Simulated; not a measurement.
Entries from a set of simulations; values are calculated unless marked as measured.

```cif
data_si6h2o
_symmetry_space_group_name_H-M 'P 1'
_symmetry_Int_Tables_number 1
_cell_length_a 7.6792
_cell_length_b 7.6792
_cell_length_c 25.5338
_cell_angle_alpha 90.000
_cell_angle_beta 90.000
_cell_angle_gamma 60.000
_cell_volume 1303.99
loop_
_atom_site_label
_atom_site_type_symbol
_atom_site_fract_x
_atom_site_fract_y
_atom_site_fract_z
_atom_site_occupancy
H1 H 0.11085 0.00044 0.72742 1
O2 O 0.99829 0.00400 0.70934 1
H3 H 0.45636 0.00124 0.66501 1
H4 H 0.00378 0.53004 0.66533 1
H5 H 0.53811 0.45967 0.66508 1
Si6 Si 0.00382 0.99764 0.64560 1
O7 O 0.03617 0.16938 0.61750 1
O8 O 0.79338 0.02735 0.62310 1
O9 O 0.17815 0.78898 0.61990 1
Si10 Si 0.44689 0.00211 0.60605 1
Si11 Si 0.00544 0.54580 0.60664 1
Si12 Si 0.55090 0.44292 0.60638 1
Si13 Si 0.86700 0.35511 0.57813 1
Si14 Si 0.33421 0.33114 0.57573 1
Si15 Si 0.77841 0.86511 0.58033 1
Si16 Si 0.35900 0.77295 0.57844 1
Si17 Si 0.84606 0.33032 0.48584 1
Si18 Si 0.33339 0.33300 0.48407 1
Si19 Si 0.82440 0.84749 0.48724 1
Si20 Si 0.32954 0.82323 0.48615 1
Si21 Si 0.17515 0.15745 0.45396 1
Si22 Si 0.66717 0.17497 0.45399 1
Si23 Si 0.15729 0.66696 0.45401 1
Si24 Si 0.66695 0.66791 0.45595 1
Si25 Si 0.16667 0.16667 0.36202 1
Si26 Si 0.66667 0.16667 0.36202 1
Si27 Si 0.16667 0.66667 0.36202 1
Si28 Si 0.66667 0.66667 0.36202 1
Si29 Si 0.00000 0.00000 0.33133 1
Si30 Si 0.50000 0.00000 0.33133 1
Si31 Si 0.00000 0.50000 0.33133 1
Si32 Si 0.50000 0.50000 0.33133 1
H33 H 0.00000 0.00000 0.27415 1
H34 H 0.50000 0.00000 0.27415 1
H35 H 0.00000 0.50000 0.27415 1
H36 H 0.50000 0.50000 0.27415 1
_calc_subject 'Photoemission of Si(111) with OH on 25 % of the top atoms and H on the rest, oxygen in 3 back bonds'
_calc_method 'DFT, PBE, plane-wave PAW, scalar-relativistic; PAW set soft_1 (and 1 further level or step)'
_calc_program 'unnamed code'
_calc_settings_of_one_run 'cutoff 420 eV, 3×3×1 k-mesh, Fermi-Dirac occupations, smearing width 0.02 eV, photon energies (21.2, 40.8, 1486.7, 5414.7, 5950) eV, gaussian fwhm 0.15 eV, lorentzian fwhm at zero 0.2 eV, sample temperature 77 K, light linear, analyser angle 10 deg from the beam (unpolarised) or the polarisation (linear), emission gaussian fwhm 0.3 eV, DOS method Gaussian, spectral half width 0.08 eV, supercell matrix ([2, 0, 0], [0, 2, 0], [0, 0, 1]), paw, dipole on, PAW set soft 1'
_calc_cost '3 runs, 22 min in all on 4 threads of Intel Xeon at 2.50GHz (Skylake/Cascade Lake), shared host (the runs of this entry)'
_calc_notes 'The program’s warnings: xc potential rough in thin density. The affinity uses the Kohn–Sham gap, which is too small, so the true affinity is lower and the true ionisation potential usually higher.'
_calc_ionisation_potential '4.62 eV (upper face; lower face 4.79 eV)'
_calc_electron_affinity_kohn_sham '3.44 eV (slab's lowest empty level against the upper vacuum)'
```

[Logs are printed without paths, hosts, clocks, repeated set-up lines and the standing remarks that a program may print on its own settings, such as how far it seeks lower states.]

[Hosts, paths, dates, database ids (printed as entryN), source tags and the programs' standing remarks are cut or masked in the printed files.]

[Maps of the electrostatic potential energy from the program leave out the sawtooth potential of an applied field or a dipole correction, so their vacuum need not be flat; work functions include it.]
